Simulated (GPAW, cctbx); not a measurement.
## GaAs with Al on a Ga site: the scripts behind a bonding study

Short scripts, each with its output. The cell is our own: GaAs with Al on a Ga site, neutral, in a cell of 16 atoms, repeated periodically, so this is a dense ordered array of defects; cell and atoms are relaxed.

## Step 1: Relax the structure

```text
cell
1.0
     0.000000000    5.750000000    5.750000000
     5.750000000    0.000000000    5.750000000
     5.750000000    5.750000000    0.000000000
Al As Ga
1 8 7
Direct
0.000000000 0.000000000 0.000000000
0.875000000 0.375000000 0.875000000
0.875000000 0.875000000 0.875000000
0.375000000 0.875000000 0.875000000
0.375000000 0.375000000 0.875000000
0.875000000 0.875000000 0.375000000
0.875000000 0.375000000 0.375000000
0.375000000 0.375000000 0.375000000
0.375000000 0.875000000 0.375000000
0.000000000 0.500000000 0.000000000
0.500000000 0.500000000 0.000000000
0.500000000 0.000000000 0.000000000
0.000000000 0.500000000 0.500000000
0.000000000 0.000000000 0.500000000
0.500000000 0.000000000 0.500000000
0.500000000 0.500000000 0.500000000
```

```python
from ase.constraints import FixSymmetry
from ase.filters import FrechetCellFilter
from ase.io import read, write
from ase.optimize import BFGS
from ase.parallel import parprint
from gpaw import GPAW, PW, FermiDirac

atoms = read("start.vasp")
atoms.set_constraint(FixSymmetry(atoms))
atoms.calc = GPAW(mode=PW(570), xc="PBE", kpts={"size": (2, 2, 2), "gamma": True},
                 occupations=FermiDirac(0.1), maxiter=120, symmetry={"tolerance": 1e-5}, txt="relax.txt")
BFGS(FrechetCellFilter(atoms), maxstep=0.15).run(fmax=0.04, steps=60)
parprint("cell  %.4f %.4f %.4f  %.2f %.2f %.2f" % tuple(atoms.cell.cellpar()))
parprint("volume %.3f A^3, largest force %.3f eV/A, largest stress %.2f GPa" % (atoms.get_volume(), abs(atoms.get_forces()).max(), 160.218 * abs(atoms.get_stress()).max()))
atoms.set_constraint()
write("relaxed.vasp", atoms, direct=True)
```

```console
$ OMP_NUM_THREADS=1 mpirun -n 8 gpaw python run.py > gpaw.log
```

```text
      Step        Energy          fmax
BFGS:    0      -65.919147        0.153788
BFGS:    1      -65.921103        0.126309
BFGS:    2      -65.928524        0.099624
BFGS:    3      -65.929254        0.093313
BFGS:    4      -65.932818        0.109121
BFGS:    5      -65.935978        0.095528
BFGS:    6      -65.937818        0.039817
cell  8.1713 8.1713 8.1713  60.00 60.00 60.00
volume 385.799 A^3, largest force 0.033 eV/A, largest stress 0.01 GPa
```

Time: 55 s on 8 cores of Arm Neoverse V2 (shared host), peak memory 2 GiB.

## Step 2: Build the all-electron density and subtract free atoms

```text
cell
1.0
     0.000000000    5.777992405    5.777992405
     5.777992405    0.000000000    5.777992405
     5.777992405    5.777992405    0.000000000
As Ga Al
8 7 1
Direct
0.627448450 0.124183850 0.124183850
0.124183850 0.627448450 0.124183850
0.124183850 0.124183850 0.627448450
0.625028130 0.625028130 0.625028130
0.124183850 0.124183850 0.124183850
0.625028130 0.625028130 0.124915610
0.625028130 0.124915610 0.625028130
0.124915610 0.625028130 0.625028130
0.499563870 0.499563870 0.000436130
0.499563870 0.000436130 0.499563870
0.000436130 0.499563870 0.499563870
0.499563870 0.000436130 0.000436130
0.000436130 0.499563870 0.000436130
0.000436130 0.000436130 0.499563870
0.500000000 0.500000000 0.500000000
0.000000000 0.000000000 0.000000000
```

```python
import numpy as np
from ase.io import read
from ase.units import Bohr
from gpaw import GPAW, PW, FermiDirac
from gpaw.calculator import GPAW as OldGPAW
from gpaw.mpi import serial_comm, world
from scipy.special import erfc
from scipy.spatial import cKDTree

atoms = read("cell.vasp")
atoms.calc = GPAW(mode=PW(450), xc="PBE", kpts={"size": (3, 3, 3), "gamma": True},
                 occupations=FermiDirac(0.1), maxiter=120, symmetry={"tolerance": 1e-5}, txt="scf.txt")
atoms.get_potential_energy()
rho = atoms.calc.get_all_electron_density(gridrefinement=2)
moments = atoms.get_magnetic_moments() if atoms.calc.get_number_of_spins() == 2 else np.zeros(len(atoms))
total = atoms.get_magnetic_moment() if moments.any() else 0.0
if world.rank == 0:
    free = OldGPAW(mode=PW(450), xc="PBE", txt=None, communicator=serial_comm)
    neutral = atoms.copy()
    neutral.set_initial_magnetic_moments(None)
    free.initialize(neutral)
    free.set_positions(neutral)
    drho = rho - free.get_all_electron_density(gridrefinement=2)
    # GPAW starts from confined atoms: exchange their smooth part for that of the datasets' free atoms
    h = np.stack(np.meshgrid(*[np.fft.fftfreq(n, 1 / n) for n in drho.shape], indexing="ij"), -1)
    gabs = np.linalg.norm(h @ atoms.cell.reciprocal(), axis=-1)
    tails = np.fft.fftn(free.get_pseudo_density(gridrefinement=2))
    g, form, v0 = np.linspace(0, gabs.max(), 1500), {}, 0
    for e in set(atoms.symbols):
        idx = atoms.symbols.search(e)
        d = free.setups[idx[0]].data
        r, w = d.rgd.r_g * Bohr, d.rgd.r_g**2 * d.rgd.dr_g
        j0 = np.sinc(2 * g[:, None] * r)
        smooth = sum(f * p**2 for f, p in zip(d.f_j, d.phit_jg)) + np.sqrt(4 * np.pi) * d.nct_g
        full = sum(f * p**2 for f, p in zip(d.f_j, d.phi_jg)) + np.sqrt(4 * np.pi) * d.nc_g
        phase = sum(np.exp(-2j * np.pi * h @ s) for s in atoms.get_scaled_positions()[idx])
        tails -= np.interp(gabs, g, j0 @ (smooth * w)) * phase * drho.size / atoms.get_volume()
        form[e] = j0 @ (full * w)
        v0 += 2 * np.pi / 3 * 14.3996 * (full * w * r**2).sum() * len(idx)  # V A^3
    tails *= 0.5 * erfc((gabs - 1.8) / 0.25)  # the tails differ at long wavelengths alone
    drho += np.fft.ifftn(tails).real  # crystal minus superposed spherical free atoms
    np.save("drho.npy", drho)
    dv = atoms.get_volume() / drho.size
    print("grid", drho.shape, " electrons %.3f" % (rho.sum() * dv), " moved by bonding %.3f e" % (abs(drho).sum() * dv / 2))
    pts = np.indices(drho.shape).reshape(3, -1).T / drho.shape @ atoms.cell
    shifts = (np.indices((3, 3, 3)).reshape(3, -1).T - 1) @ atoms.cell
    images = (atoms.positions[None] + shifts[:, None]).reshape(-1, 3)
    dist, idx = cKDTree(images).query(pts, k=4)
    out = drho.ravel()[dist[:, 0] > 0.5]
    print("deformation density beyond 0.5 A of the nuclei: max %.3f, min %.3f e/A^3" % (out.max(), out.min()))
    tie = dist < dist[:, :1] + 1e-4
    q = -np.bincount((idx % len(atoms))[tie], (drho.ravel()[:, None] / tie.sum(1, keepdims=True) * tie)[tie], len(atoms)) * dv
    print("atom        x       y       z   Voronoi charge  moment")
    for a, s, c, m in zip(atoms, atoms.get_scaled_positions(), q, moments):
        print("%-2s%-3d %7.4f %7.4f %7.4f %10.3f %10.2f" % (a.symbol, a.index + 1, *s, c, m))
    np.savez("free.npz", g=g, **form)
    print("mean inner potential of superposed free atoms %.3f V" % (v0 / atoms.get_volume()))
    print("total magnetic moment %.3f muB" % total)
```

```console
$ OMP_NUM_THREADS=1 mpirun -n 8 gpaw python run.py > gpaw.log
```

```text
grid (80, 80, 80)  electrons 494.000  moved by bonding 3.731 e
deformation density beyond 0.5 A of the nuclei: max 0.148, min -0.074 e/A^3
atom        x       y       z   Voronoi charge  moment
As1    0.6274  0.1242  0.1242     -0.151       0.00
As2    0.1242  0.6274  0.1242     -0.151       0.00
As3    0.1242  0.1242  0.6274     -0.151       0.00
As4    0.6250  0.6250  0.6250     -0.159       0.00
As5    0.1242  0.1242  0.1242     -0.151       0.00
As6    0.6250  0.6250  0.1249     -0.159       0.00
As7    0.6250  0.1249  0.6250     -0.159       0.00
As8    0.1249  0.6250  0.6250     -0.159       0.00
Ga9    0.4996  0.4996  0.0004      0.152       0.00
Ga10   0.4996  0.0004  0.4996      0.152       0.00
Ga11   0.0004  0.4996  0.4996      0.152       0.00
Ga12   0.4996  0.0004  0.0004      0.152       0.00
Ga13   0.0004  0.4996  0.0004      0.152       0.00
Ga14   0.0004  0.0004  0.4996      0.152       0.00
Ga15   0.5000  0.5000  0.5000      0.125       0.00
Al16   0.0000  0.0000  0.0000      0.200       0.00
mean inner potential of superposed free atoms 14.188 V
total magnetic moment 0.000 muB
```

Time: 15 s.

## Step 3: Fourier-transform the difference

```python
from cctbx import adptbx, crystal, miller, xray
from cctbx.eltbx import tiny_pse
import numpy as np

cs = crystal.symmetry(unit_cell=(11.556, 11.556, 11.556, 90, 90, 90), space_group_symbol='Hall: F -4 2 3')  # F-43m
atoms = [  # label, site, U (iso, or U11 U22 U33 U12 U13 U23 in A^2), occupancy
    ("As1", (0.12418, 0.87582, 0.87582), 0.0000, 1),
    ("As2", (0.12503, 0.12503, 0.62503), 0.0000, 1),
    ("Ga1", (0.25, 0.75, 0.99956), 0.0000, 1),
    ("Ga2", (0.5, 0, 0), 0.0000, 1),
    ("Al1", (0, 0, 0), 0.0000, 1),
]
xs = xray.structure(crystal_symmetry=cs)
for label, site, u, occ in atoms:
    u = adptbx.u_cif_as_u_star(cs.unit_cell(), u) if isinstance(u, tuple) else u
    xs.add_scatterer(xray.scatterer(label, site=site, u=u, occupancy=occ))
xs.scattering_type_registry(table="wk1995")
drho = np.load("drho.npy")
T = np.array([[-1, 1, 1], [1, -1, 1], [1, 1, -1]])  # conventional axes in terms of the primitive ones
dF = np.fft.ifftn(drho) * 1543.19528  # electrons a conventional cell, indexed by primitive hkl
ms = miller.build_set(cs, anomalous_flag=False, d_min=0.9).sort("resolution")
iam = ms.structure_factors_from_scatterers(xs, algorithm="direct").f_calc()
p1 = xs.expand_to_p1()
z = np.array([tiny_pse.table(sc.scattering_type).atomic_number() for sc in p1.scatterers()])
x = np.array(p1.sites_frac())
free = np.load("free.npz")
print("static structure factors of the conventional cell: F in electrons, V (Mott-Bethe) in volts")
print("   h  k  l      d  |F| table  |F| free   |F| DFT   change   |V| free  |V| DFT  change %")
for h, d, table in list(zip(ms.indices(), ms.d_spacings().data(), iam.data()))[:18]:
    df = dF[tuple(np.rint(np.linalg.solve(T, h)).astype(int))]
    phase = np.exp(2j * np.pi * x @ h)
    f = sum(np.interp(1 / d, free["g"], free[sc.scattering_type]) * p for sc, p in zip(p1.scatterers(), phase))
    fz = (z * phase).sum()
    c = 14.3996 * d * d / (np.pi * cs.unit_cell().volume())
    v0, v1 = abs(fz - f) * c, abs(fz - f - df) * c
    print("%4d%3d%3d %7.4f %9.3f %9.3f %9.3f %8.3f %9.3f %8.3f %8s" % (h + (d, abs(table), abs(f), abs(f + df), abs(f + df) - abs(f), v0, v1, "%.1f" % (100 * (v1 / v0 - 1)) if v0 > 0.02 else "-")))
```

```console
$ python run.py
```

```text
static structure factors of the conventional cell: F in electrons, V (Mott-Bethe) in volts
   h  k  l      d  |F| table  |F| free   |F| DFT   change   |V| free  |V| DFT  change %
   1  1  1  6.6719    67.996    67.921    67.859   -0.062     0.144    0.152      5.7
   0  2  0  5.7780    65.497    65.422    65.343   -0.079     0.133    0.141      5.9
   0  2  2  4.0857    68.564    68.535    68.436   -0.098     0.169    0.174      2.9
   1  3  1  3.4843    66.386    66.377    66.359   -0.018     0.166    0.166      0.4
   2  2  2  3.3359  1201.726  1202.673  1207.754    5.082     6.538    6.371     -2.6
   0  4  0  2.8890   110.200   110.671   113.744    3.073     0.625    0.549    -12.2
   1  3  3  2.6511    68.045    67.959    67.940   -0.019     0.189    0.190      0.2
   0  4  2  2.5840    67.791    67.687    67.722    0.035     0.189    0.189     -0.4
   2  4  2  2.3589    62.698    62.517    62.551    0.034     0.171    0.170     -0.5
   3  3  3  2.2240    55.476    55.244    55.367    0.123     0.143    0.141     -1.7
   1  5  1  2.2240    67.004    66.769    66.843    0.074     0.192    0.191     -0.6
   0  4  4  2.0428  1474.663  1471.697  1468.391   -3.306     6.248    6.289      0.7
   1  5  3  1.9533    56.309    55.978    56.024    0.046     0.149    0.149     -0.3
   2  4  4  1.9260    54.228    53.892    53.869   -0.023     0.141    0.142      0.2
   0  6  0  1.9260    69.558    69.202    69.226    0.024     0.204    0.204     -0.1
   0  6  2  1.8272    56.927    56.565    56.699    0.134     0.154    0.153     -0.9
   3  5  3  1.7623    55.102    54.736    54.649   -0.087     0.148    0.149      0.6
   2  6  2  1.7421   982.987   979.790   975.422   -4.368     3.791    3.830      1.0
```

Time: 0.36 s on 1 core of Arm Neoverse V2 (shared host), peak memory 0.09 GiB.

[Outputs are excerpts: Python notices, other lines and further rows are left out; steps that failed or that the build refused (PBEsol, TPSS) are not shown.]

[Logs are printed without paths, hosts, clocks, repeated set-up lines and the standing remarks that a program may print on its own settings, such as how far it seeks lower states.]
